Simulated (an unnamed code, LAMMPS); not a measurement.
# Glassy 54SiO2-18MgO-26ZnO-3NiO (mol %) (99 atoms) in motion, part 2 of 3

Aim: follow glassy 54SiO2-18MgO-26ZnO-3NiO (mol %) (99 atoms) for a short time with forces from DFT, then look at structure and electrons in the last frame.

unnamed code; Kohn-Sham DFT, revPBE, PAW (set soft_2), plane waves.

The cell: 21 Si, 7 Mg, 10 Zn, 1 Ni and 60 O. The quench rate of 10 K/ps is orders of magnitude faster than experiment. The network of bonds at the start is that of the classical potential that made the cell. Without a Hubbard term or exact exchange, open shells on Ni are likely too delocalised. Only the Γ point is sampled, in a cell whose shortest periodic width is 11 Å.

So far: Starting point; Making the structure; Dynamics started at 300 K.

### 3. Dynamics started at 300 K (continued)

The trajectory, sampled:

```csv
time (fs),T (K),potential (meV/atom),conserved (meV/atom)
0.0,300,0.0,0.00
6.0,440,-18.0,-0.14
12.0,466,-21.6,-0.11
18.0,406,-14.2,-0.06
24.0,436,-18.6,-0.09
30.0,447,-20.9,-0.10
36.0,419,-18.1,-0.08
42.0,436,-21.4,-0.10
48.0,436,-22.6,-0.10
54.0,419,-21.7,-0.08
60.0,448,-26.7,-0.11
66.0,433,-26.0,-0.11
72.0,402,-23.3,-0.09
78.0,417,-26.2,-0.12
84.0,411,-26.4,-0.10
90.0,421,-28.7,-0.13
```

Mean square displacement from the first frame to the last: Si 0.042 Å², Mg 0.070 Å², Zn 0.073 Å², Ni 0.057 Å², O 0.069 Å².

The mean square displacement by time lag:

```csv
time lag (fs),Mg (Å²),Ni (Å²),O (Å²),Si (Å²),Zn (Å²)
1.0,3.6e-5,1.2e-5,6.5e-5,4.4e-5,1.4e-5
4.0,5.7e-4,2.0e-4,0.00102,7.0e-4,2.3e-4
6.0,0.00127,4.5e-4,0.00226,0.00154,5.1e-4
10.0,0.00347,0.00123,0.00586,0.00396,0.00142
13.0,0.00575,0.00205,0.00922,0.00617,0.00239
17.0,0.00949,0.00342,0.0140,0.00922,0.00406
19.0,0.0116,0.00421,0.0164,0.0107,0.00504
23.0,0.0163,0.00597,0.0210,0.0132,0.00730
26.0,0.0200,0.00741,0.0242,0.0148,0.00923
28.0,0.0226,0.00841,0.0264,0.0157,0.0106
32.0,0.0278,0.0105,0.0305,0.0172,0.0137
35.0,0.0318,0.0121,0.0335,0.0183,0.0161
39.0,0.0370,0.0144,0.0376,0.0198,0.0197
41.0,0.0395,0.0155,0.0396,0.0207,0.0216
45.0,0.0443,0.0178,0.0433,0.0225,0.0255
```

Over the second half of 90 fs the temperature averages 424 K with swings of 14 K r.m.s. The conserved energy stays within 0.15 meV/atom, peak to peak. From first frame to last Zn has the largest mean square displacement, 0.073 Å² at the end; the farthest move is 0.55 Å. The mean temperature of 424 K lies well off the 300 K of the input, so the thermostat hasn't yet brought the run to equilibrium. The count of bonds goes from 154 in the first frame to 157 in the last, by one set of cutoffs: 1 pairs passed out of them and 4 came within. The run spans 0.09 ps, too short for its means to be equilibrium values.

### 4. Structure statistics late in the run

The g(r) is a mean over the second half; what follows it is taken at the last frame.

Density 3.09 g/cm³, 13.19 Å³ an atom.

Mean of 17 frames. Pair distribution functions g(r), in bins of 0.2 Å:

```csv
r (Å),total,O-O,O-Si,O-Zn,O-Mg,O-Ni,Si-Si
1.50,0.56,0.00,2.17,0.00,0.00,0.00,0.00
1.70,2.73,0.00,10.51,0.12,0.07,0.00,0.00
1.90,0.77,0.00,0.12,3.25,3.61,3.19,0.00
2.10,0.94,0.00,0.00,4.17,4.32,5.10,0.00
2.30,0.13,0.04,0.00,0.49,0.70,0.00,0.00
2.50,0.56,1.35,0.00,0.46,0.00,0.00,0.00
2.70,1.41,3.48,0.00,0.30,0.38,0.00,0.13
2.90,0.95,1.47,0.21,0.28,0.64,1.03,1.85
3.10,1.02,1.17,0.20,0.37,0.68,0.00,3.54
3.30,0.97,0.92,0.63,0.66,1.06,0.00,1.20
3.50,0.92,0.76,1.18,0.87,0.65,0.08,0.00
3.70,0.93,0.72,1.40,1.04,0.72,2.30,0.00
3.90,0.96,0.57,1.48,1.25,1.10,0.76,0.77
4.10,1.14,0.79,1.95,1.11,0.93,1.02,0.89
4.30,1.10,0.74,1.49,1.49,1.65,2.22,0.91
4.50,1.14,0.90,0.99,1.49,1.82,1.30,1.65
4.70,1.05,1.04,0.72,1.50,1.27,1.99,1.33
4.90,0.99,1.27,0.69,0.95,0.82,0.71,1.07
5.10,1.02,1.32,0.88,0.89,0.54,0.55,0.81
5.30,0.99,1.31,0.75,0.62,0.70,1.15,0.93
```

Bonds by pair of elements; cutoffs follow the first minimum of g(r), held within bounds set by covalent radii, and pairs that aren't listed don't count as bonded:

```csv
pair A-B,cutoff (Å),bonds,mean length (Å),spread (Å),shortest (Å),B about A,A about B
O-Si,2.16,84,1.65,0.046,1.56,1.4,4
O-Zn,2.43,40,2.05,0.145,1.81,0.667,4
O-Mg,2.48,29,2.02,0.114,1.79,0.483,4.14
O-Ni,2.53,4,2.05,0.081,1.97,0.067,4
```

How many atoms have how many bonded neighbours:

```csv
element,mean,2,3,4,5
Mg,4.14,0,1,4,2
Ni,4,0,0,1,0
O,2.62,29,25,6,0
Si,4,0,0,21,0
Zn,4,0,3,4,3
```

Bond angles, per cent of each kind in bins of 5°:

```csv
angle (°),O-Si-O,O-Zn-O,O-Mg-O,Si-O-Zn,Mg-O-Si
60–65,0.0,1.6,0.0,0.0,0.0
65–70,0.0,1.6,2.1,0.0,0.0
70–75,0.0,1.6,2.1,0.0,0.0
75–80,0.0,4.8,2.1,0.0,0.0
80–85,0.0,6.3,10.6,2.9,0.0
85–90,0.0,14.3,10.6,2.9,6.9
90–95,0.8,6.3,6.4,5.9,6.9
95–100,6.3,9.5,10.6,2.9,0.0
100–105,16.7,6.3,6.4,8.8,3.5
105–110,31.0,4.8,6.4,2.9,6.9
110–115,27.0,6.3,10.6,11.8,6.9
115–120,11.9,4.8,2.1,8.8,17.2
120–125,6.3,1.6,6.4,8.8,10.3
125–130,0.0,6.3,8.5,11.8,13.8
130–135,0.0,9.5,4.3,8.8,6.9
135–140,0.0,3.2,0.0,2.9,6.9
140–145,0.0,3.2,4.3,8.8,0.0
145–150,0.0,3.2,0.0,5.9,0.0
150–155,0.0,0.0,2.1,2.9,0.0
155–160,0.0,0.0,2.1,0.0,6.9
160–165,0.0,4.8,0.0,2.9,3.5
165–170,0.0,0.0,2.1,0.0,0.0
170–175,0.0,0.0,0.0,0.0,3.5
```

Bond angles (no mean is given where the spread exceeds 20°):

```csv
angle,count,mean (°),spread (°)
O-Si-O,126,109,6.7
O-Zn-O,63,-,-
O-Mg-O,47,-,-
Si-O-Zn,34,121,18.8
Mg-O-Si,29,-,-
```

Oxygen atoms by the number of network formers (Si, P, Ge, B, Al, As, Ga) bound to them:

```csv
network formers bound to O,O atoms,per cent
0,3,5
1,30,50
2,27,45
```

Network units: each former by its oxygen neighbours and how many of them bridge to another former:

```csv
former,O neighbours,bridging O,atoms
Si,4,1,2
Si,4,2,8
Si,4,3,8
Si,4,4,3
```

Bond length by coordination (bonds to H left out):

```csv
element,coordination,atoms,mean bond length (Å)
Mg,3,1,1.91
Mg,4,4,1.99
Mg,5,2,2.11
O,2,29,1.67
O,3,25,1.90
O,4,6,2.03
Zn,3,3,1.97
Zn,4,4,2.04
Zn,5,3,2.12
```

Rings of the network by King's shortest-path rule, up to 12 atoms, one path for each pair of neighbours; H, halogens, alkali and alkaline-earth atoms are left out, and the last column divides by all other atoms, bonded or not:

```csv
ring size (atoms),rings,per network atom
4,7,0.076
6,8,0.087
8,13,0.141
10,19,0.207
12,14,0.152
```

Counting bonds as in the table, 57 % of Mg atoms have 4, all Ni atoms have 4, 48 % of O atoms have 2 and all Si atoms have 4 bonded neighbours. The O-Si-O angle averages 109° with a spread of 7°. Counting bonds to Si alone, not to Ni and Zn, 45 % of the oxygens join two of these atoms and 50 % one; 5 % join none. Rings of 10 atoms are the most common (31 % of those counted); sizes run from 4 to 12, where the search stops.

### 5. Single point at the last frame

The last frame is solved once more, with the analyses that the dynamics left out.

File input.yaml:

```yaml
crystal:
  lattice:
    - [10.93082, 0.0, 0.0]
    - [0.0, 10.93082, 0.0]
    - [0.0, 0.0, 10.93082]
  atoms:
    - { symbol: Si, position: [0.81122, 0.64723, 0.133] }
    - { symbol: Si, position: [0.30309, 0.18585, 0.16473] }
    - { symbol: Si, position: [0.09592, 0.22737, 0.33011] }
    - { symbol: Si, position: [0.84348, 0.10824, 0.29954] }
    - { symbol: Si, position: [0.93132, 0.56387, 0.75779] }
    - { symbol: Si, position: [0.50238, 0.0384, 0.03605] }
    - { symbol: Si, position: [0.48447, 0.42026, 0.45616] }
    - { symbol: Si, position: [0.83761, 0.60312, 0.5005] }
    - { symbol: Si, position: [0.22272, 0.52418, 0.01245] }
    - { symbol: Si, position: [0.03282, 0.81655, 0.44108] }
    - { symbol: Si, position: [0.15017, 0.18999, 0.92928] }
    - { symbol: Si, position: [0.42787, 0.45118, 0.17606] }
    - { symbol: Si, position: [0.41494, 0.86091, 0.36862] }
    - { symbol: Si, position: [0.82439, 0.80484, 0.89397] }
    - { symbol: Si, position: [0.89221, 0.03603, 0.56114] }
    - { symbol: Si, position: [0.24238, 0.6846, 0.54373] }
    - { symbol: Si, position: [0.68487, 0.25081, 0.93881] }
    - { symbol: Si, position: [0.18769, 0.68823, 0.80652] }
    - { symbol: Si, position: [0.074, 0.90938, 0.92501] }
    - { symbol: Si, position: [0.30482, 0.35809, 0.78106] }
    - { symbol: Si, position: [0.62791, 0.51484, 0.97456] }
    - { symbol: Mg, position: [0.13511, 0.16725, 0.64867] }
    - { symbol: Mg, position: [0.67909, 0.02616, 0.75749] }
    - { symbol: Mg, position: [0.58141, 0.63963, 0.37647] }
    - { symbol: Mg, position: [0.94188, 0.38366, 0.97134] }
    - { symbol: Mg, position: [0.66264, 0.85729, 0.22556] }
    - { symbol: Mg, position: [0.95869, 0.85341, 0.19167] }
    - { symbol: Mg, position: [0.22455, 0.85999, 0.18338] }
    - { symbol: Zn, position: [0.37679, 0.0846, 0.78825] }
    - { symbol: Zn, position: [0.04099, 0.50939, 0.23746] }
    - { symbol: Zn, position: [0.20385, 0.40731, 0.50337] }
    - { symbol: Zn, position: [0.56594, 0.25738, 0.66579] }
    - { symbol: Zn, position: [0.41571, 0.94098, 0.60325] }
    - { symbol: Zn, position: [0.88506, 0.25499, 0.76637] }
    - { symbol: Zn, position: [0.52585, 0.6095, 0.68945] }
    - { symbol: Zn, position: [0.66544, 0.83717, 0.55961] }
    - { symbol: Zn, position: [0.30887, 0.14943, 0.47969] }
    - { symbol: Zn, position: [0.75261, 0.32993, 0.36538] }
    - { symbol: Ni, position: [0.53209, 0.81021, 0.87443], spin: 2.0 }
    - { symbol: O, position: [0.58221, 0.16209, 0.00227] }
    - { symbol: O, position: [0.70721, 0.20365, 0.7984] }
    - { symbol: O, position: [0.70271, 0.66802, 0.519] }
    - { symbol: O, position: [0.09063, 0.83383, 0.30591] }
    - { symbol: O, position: [0.08171, 0.47713, 0.05438] }
    - { symbol: O, position: [0.92099, 0.56588, 0.61213] }
    - { symbol: O, position: [0.19296, 0.34216, 0.67669] }
    - { symbol: O, position: [0.27307, 0.05467, 0.63191] }
    - { symbol: O, position: [0.56463, 0.93521, 0.11338] }
    - { symbol: O, position: [0.37478, 0.06737, 0.11575] }
    - { symbol: O, position: [0.77391, 0.96421, 0.6238] }
    - { symbol: O, position: [0.28061, 0.66237, 0.6843] }
    - { symbol: O, position: [0.85524, 0.6735, 0.82602] }
    - { symbol: O, position: [0.93473, 0.90247, 0.87777] }
    - { symbol: O, position: [0.10257, 0.37169, 0.3133] }
    - { symbol: O, position: [0.17665, 0.21402, 0.07158] }
    - { symbol: O, position: [0.94501, 0.64166, 0.19955] }
    - { symbol: O, position: [0.56035, 0.83527, 0.38084] }
    - { symbol: O, position: [0.76564, 0.53746, 0.03978] }
    - { symbol: O, position: [0.12019, 0.04697, 0.89957] }
    - { symbol: O, position: [0.39599, 0.30216, 0.16957] }
    - { symbol: O, position: [0.39067, 0.0034, 0.41166] }
    - { symbol: O, position: [0.70025, 0.87401, 0.86489] }
    - { symbol: O, position: [0.98683, 0.9433, 0.49947] }
    - { symbol: O, position: [0.35424, 0.77388, 0.47838] }
    - { symbol: O, position: [0.6021, 0.33731, 0.4867] }
    - { symbol: O, position: [0.84662, 0.13863, 0.45369] }
    - { symbol: O, position: [0.98661, 0.1503, 0.26774] }
    - { symbol: O, position: [0.51362, 0.80015, 0.68301] }
    - { symbol: O, position: [0.48909, 0.47606, 0.31061] }
    - { symbol: O, position: [0.88933, 0.42693, 0.8042] }
    - { symbol: O, position: [0.45582, 0.97054, 0.90547] }
    - { symbol: O, position: [0.09222, 0.88277, 0.0699] }
    - { symbol: O, position: [0.12019, 0.21021, 0.4763] }
    - { symbol: O, position: [0.73934, 0.2069, 0.25479] }
    - { symbol: O, position: [0.48243, 0.55537, 0.53603] }
    - { symbol: O, position: [0.04217, 0.26902, 0.87787] }
    - { symbol: O, position: [0.15333, 0.83379, 0.81721] }
    - { symbol: O, position: [0.08103, 0.58605, 0.78418] }
    [... 15 atom lines left out ...]
    - { symbol: O, position: [0.3, 0.52167, 0.14739] }
    - { symbol: O, position: [0.23608, 0.15386, 0.29757] }
    - { symbol: O, position: [0.36302, 0.33062, 0.45809] }
    - { symbol: O, position: [0.21109, 0.56824, 0.45806] }
    - { symbol: O, position: [0.28372, 0.21857, 0.85779] }
    - { symbol: O, position: [0.82753, 0.48449, 0.41328] }
magnetization:
  spin_polarized: true
kpoints:
  mp_grid: { grid: [1, 1, 1] }
hamiltonian:
  xc: revpbe
scf:
  occupations: { method: gaussian, width: 0.025 }
output:
  forces: true
  stress: true
  populations: true
  dos:
    method: { smearing: { sigma: 0.15 } }
    de: 0.1
    projected: { site_lists: { Mg: [Mg], Ni: [Ni], O: [O], Si: [Si], Zn: [Zn] } }
  eigenvalues: true
  write_density: true
  write_potential: true
  volumetric_format: npy
  elf: true
```

Run with:

```sh
$ dft run input.yaml --threads 8 --pin off --max-ram 15872MiB --backend cpu --events-out ev --progress --plain --runs-dir out
```

Numbers of over 12 decimals in the logs are rounded to 6 here.

The program printed:

```text
[...]
Crystal: 99 atoms, lattice volume = 1306.045 Å³
Basis set: ecut = 420 eV, 25533 PW (Γ), exchange–correlation on 150×150×150 points (8 copies of the dense FFT grid, shifted against one another)
Bands: 426, of which v1, the nominal top of the filled ones, is band 326 counted from 1 (325 counted from 0)
Symmetry: 1 space group operations
[...]
k-points: 1
[...]
Starting moments: Σ|m| = 2 μB on 1 of 99 sites
[...]
SCF iter   1: F=—  HF=-100212.056108 eV  |F-HF|=—  |Δ(HF+E_count)|=         —  Δρ=8.58e-2 (↑5.66e-2 ↓8.58e-2)  dr2=2.45e2  dr2_m=7.49e0  M=0.001 μB ∫|m|=0.140 μB  β_m=0.30  ethr=3.10e-3  ⟨swp⟩=6.0  Hψ=3630  notcnv=0  defer=39
[...]
SCF iter  14: F=—  HF=-100151.938827 eV  |F-HF|=—  |Δ(HF+E_count)|=   3.81e-4  Δρ=1.50e-5 (↑1.21e-5 ↓1.50e-5)  dr2=5.45e-6  dr2_m=4.50e-7  M=2.000 μB ∫|m|=2.114 μB  β_m=0.30  ethr=4.42e-9  ⟨swp⟩=2.0  Hψ=1318  notcnv=0  defer=186
[...]
spin-set hold released at iteration 14 (settled: charge residual and site-moment steps within their bounds): the magnetisation degrees of freedom join the quasi-Newton model from the next iteration; the mixer history was flushed
SCF iter  15: F=—  HF=-100151.939033 eV  |F-HF|=—  |Δ(HF+E_count)|=   2.06e-4  Δρ=1.98e-5 (↑1.08e-5 ↓1.98e-5)  dr2=6.30e-6  dr2_m=1.42e-6  M=2.000 μB ∫|m|=2.114 μB  β_m=0.65  ethr=8.35e-10  ⟨swp⟩=2.0  Hψ=1318  notcnv=0  defer=186
[...]
SCF iter  20: F=-100151.938221 eV  HF=-100151.938221 eV  |F-HF|=2.60e-8  |Δ(HF+E_count)|=   3.09e-8  Δρ=2.17e-6 (↑1.13e-6 ↓2.17e-6)  dr2=5.43e-8  dr2_m=1.04e-8  M=2.000 μB ∫|m|=2.114 μB  ethr=1.53e-11  ⟨swp⟩=6.0  Hψ=5201  notcnv=0
SCF 1 converged in 20 iterations: F = -100151.938221 eV  dr2 = 5.43e-8
[...]
SCF converged after 20 iterations
Magnetization: 2.0000 μB (327.0000 up, 325.0000 down)
Absolute magnetization: 2.1140 μB (∫|ρ↑−ρ↓|, with the PAW one-centre terms)
[...]
Per-site moments (μB) at R_I (Å): [(6.88540390846271e-6, 0.674232), (4.1415562185379266e-5, 0.662311), (1.126381531305168e-6, 0.655819), (-1.0656912631642598e-6, 0.677568), (-1.0463045330075667e-5, 0.658487), [...]
Free energy (F): -100151.938221 eV
[...]
Internal energy: -100151.938221 eV  (E = F + TS)
E sigma→0 (E₀):  -100151.938221 eV
Fermi energy:    5.141732 eV
[...]
--- Forces (eV/Å), atoms counted from 1 ---
  atom   1  Si    -2.06965341     0.29194552     2.25468828
  atom   2  Si    -1.60436137     1.13954040    -0.39620286
  atom   3  Si     1.39645856    -1.05452110     1.35550769
  atom   4  Si    -1.06211700    -0.27946019     0.30682954
  atom   5  Si     1.05858870    -1.00006564     0.28979983
  atom   6  Si     0.12035148    -0.83761755    -0.22147637
  atom   7  Si    -1.81694542    -0.24411439     1.25594481
  atom   8  Si    -0.37055036     0.75322845    -2.69862272
  atom   9  Si    -0.51971393    -0.79480067     0.25088046
  atom  10  Si    -0.01958637    -1.34338679     1.40182234
  atom  11  Si    -0.01895613    -0.98971377     0.40412022
  atom  12  Si    -0.68824238    -1.57413601     0.36837869
  atom  13  Si    -1.03396937     1.13161701     1.00113819
  atom  14  Si     0.63775945    -0.94498106     1.36511414
[...]
atom  98  O      0.02345636     0.16759039    -0.22611974
  atom  99  O     -0.34935374    -0.64133742    -0.68416256
  max |Σ_I F_I| component: 1.00e-4 eV/Å
--- Stress (GPa, compression-positive) ---
        2.210079      -2.261730       0.377857
       -2.261719       1.019063      -0.355864
        0.377811      -0.355868       2.746398
  P = ⅓ Tr σ = 1.9918 GPa (19.918 kbar)
--- Band table (eV) ---
[...]
--- Löwdin populations: 99 sites ---
  site symbol       q [e]    m [muB]
     0     Si      2.4007     0.0000
     1     Si      2.2606     0.0000
     2     Si      2.3217    -0.0000
[...]
98      O      6.9965     0.0002
  spilling = 0.010678 (of n_electrons = 652.000000)
```

Wall time 16 s (8 threads of AMD EPYC 9R45, shared host); peak memory 3.3 GiB; 1.9 min of CPU time.

The program notes that the stability of the SCF solution was not settled.

The run gave:

| Quantity | Value |
| --- | --- |
| free energy | -100151.9382 eV |
| free energy per atom | -1011.6357 eV/atom |
| SCF cycles | 20 |
| pressure | 1.992 GPa |
| r.m.s. force component | 0.8672 eV/Å |
| longest force | 3.647 eV/Å |
| Fermi energy | 5.142 eV |
| gap (highest filled to lowest empty level) | 1.346 eV |
| total moment | 2 μB |
| absolute moment | 2.114 μB |
| spilling of the projection | 0.01068 |

Neighbours are counted within 2.16 Å (O-Si), 2.43 Å (O-Zn), 2.48 Å (O-Mg), 2.53 Å (O-Ni), the cutoffs taken from the dynamics.

Length of the force by element and coordination:

```csv
element,coordination,atoms,mean length of the force (eV/Å),spread,least,most
Mg,all,7,0.821,0.110,0.644,0.962
Mg,3,1,0.962,0,0.962,0.962
Mg,4,4,0.801,0.0906,0.644,0.857
Mg,5,2,0.791,0.121,0.670,0.911
Ni,all,1,0.697,0,0.697,0.697
O,all,60,1.26,0.728,0.282,3.65
O,2,29,1.24,0.639,0.446,3.03
O,3,25,1.33,0.826,0.282,3.65
O,4,6,1.11,0.664,0.300,2.10
Si,all,21,1.82,0.677,0.67,3.28
Zn,all,10,0.981,0.437,0.312,2.08
Zn,3,3,1.32,0.567,0.721,2.08
Zn,4,4,0.908,0.172,0.666,1.14
Zn,5,3,0.736,0.301,0.312,0.984
```

Löwdin charges by element and coordination (they lack the spilled electrons, 0.070 e an atom on average):

```csv
element,coordination,atoms,mean charge (e),spread,least,most
Mg,all,7,1.65,0.0184,1.62,1.68
Mg,3,1,1.68,0,1.68,1.68
Mg,4,4,1.63,0.007,1.62,1.64
Mg,5,2,1.65,6.0e-4,1.65,1.65
Ni,all,1,1.16,0,1.16,1.16
O,all,60,-0.932,0.123,-1.27,-0.770
O,2,29,-0.847,0.0838,-1.04,-0.770
O,3,25,-0.981,0.0738,-1.08,-0.823
O,4,6,-1.14,0.0916,-1.27,-1.05
Si,all,21,1.69,0.0565,1.56,1.80
Zn,all,10,1.47,0.0226,1.44,1.51
Zn,3,3,1.48,0.0114,1.47,1.50
Zn,4,4,1.46,0.0216,1.44,1.50
Zn,5,3,1.47,0.0281,1.44,1.51
```

Magnetic moments by element and coordination:

```csv
element,coordination,atoms,mean moment (μB),spread,least,most
Mg,all,7,0,0,0,0
Mg,3,1,0,0,0,0
Mg,4,4,0,0,0,0
Mg,5,2,0,0,0,0
Ni,all,1,1.50,0,1.50,1.50
O,all,60,0.005,0.0199,-2.0e-4,0.137
O,2,29,9.0e-4,0.0026,-1.0e-4,0.0137
O,3,25,0.0055,0.015,-1.0e-4,0.0624
O,4,6,0.023,0.051,-2.0e-4,0.137
Si,all,21,2.0e-4,4.0e-4,0,0.0015
Zn,all,10,5.0e-4,7.0e-4,0,0.002
Zn,3,3,2.0e-4,3.0e-4,0,6.0e-4
Zn,4,4,7.0e-4,7.0e-4,0,0.0015
Zn,5,3,7.0e-4,9.0e-4,0,0.002
```

States in the cell by windows of 1 eV, zero at the Fermi level; the larger projections on atomic orbitals stand beside the total:

```csv
from (eV),to (eV),total up,total down,O p,Zn d,Si p,O s
-18,-17,12.3,12.0,0.3,0.2,2.4,20.3
-17,-16,0.6,0.8,0.0,0.0,0.0,1.3
-16,-11,0.0,0.0,0.0,0.0,0.0,0.0
-11,-10,2.8,2.8,3.7,0.0,0.2,0.3
-10,-9,6.5,6.5,8.6,0.1,0.8,0.7
-9,-8,7.0,7.0,9.7,0.4,1.4,0.7
-8,-7,13.1,13.1,17.5,3.2,3.4,0.5
-7,-6,32.9,32.6,26.5,32.4,3.6,0.7
-6,-5,41.3,41.2,33.3,41.3,3.4,1.5
-5,-4,33.8,33.5,47.7,11.5,3.0,1.7
-4,-3,35.7,35.5,60.7,4.3,1.8,1.0
-3,-2,33.2,33.2,58.5,3.2,1.1,0.6
-2,-1,25.9,23.1,41.4,2.4,0.6,0.3
-1,0,2.8,4.6,4.9,0.3,0.1,0.0
0,1,0.0,1.7,0.3,0.0,0.0,0.0
1,2,0.9,1.2,0.2,0.0,0.0,0.4
2,3,0.1,0.2,0.0,0.0,0.0,0.1
3,4,4.7,4.6,1.6,0.1,0.6,1.2
4,5,7.1,6.9,1.9,0.1,1.7,1.5
```

Between -26 and -18 eV lie 94 more states.

The stored curve holds about 588 of the 652 electrons; the rest, give or take the few that broadening carries across the Fermi level, lie in deeper levels below its range.

The levels nearest the highest filled one (over half full), pooled over k-points and spins:

```csv
level less the highest filled one (eV),occupation
-0.278,1
-0.264,1
-0.206,1
-0.160,1
-0.147,1
0,1
1.35,0
1.64,0
2.54,0
2.58,0
3.89,0
3.92,0
```

[end of part 2 of 3]

[Logs are printed without paths, hosts, clocks, repeated set-up lines and the standing remarks that a program may print on its own settings, such as how far it seeks lower states.]

[Hosts, paths, dates, database ids (printed as entryN), source tags and the programs' standing remarks are cut or masked in the printed files.]
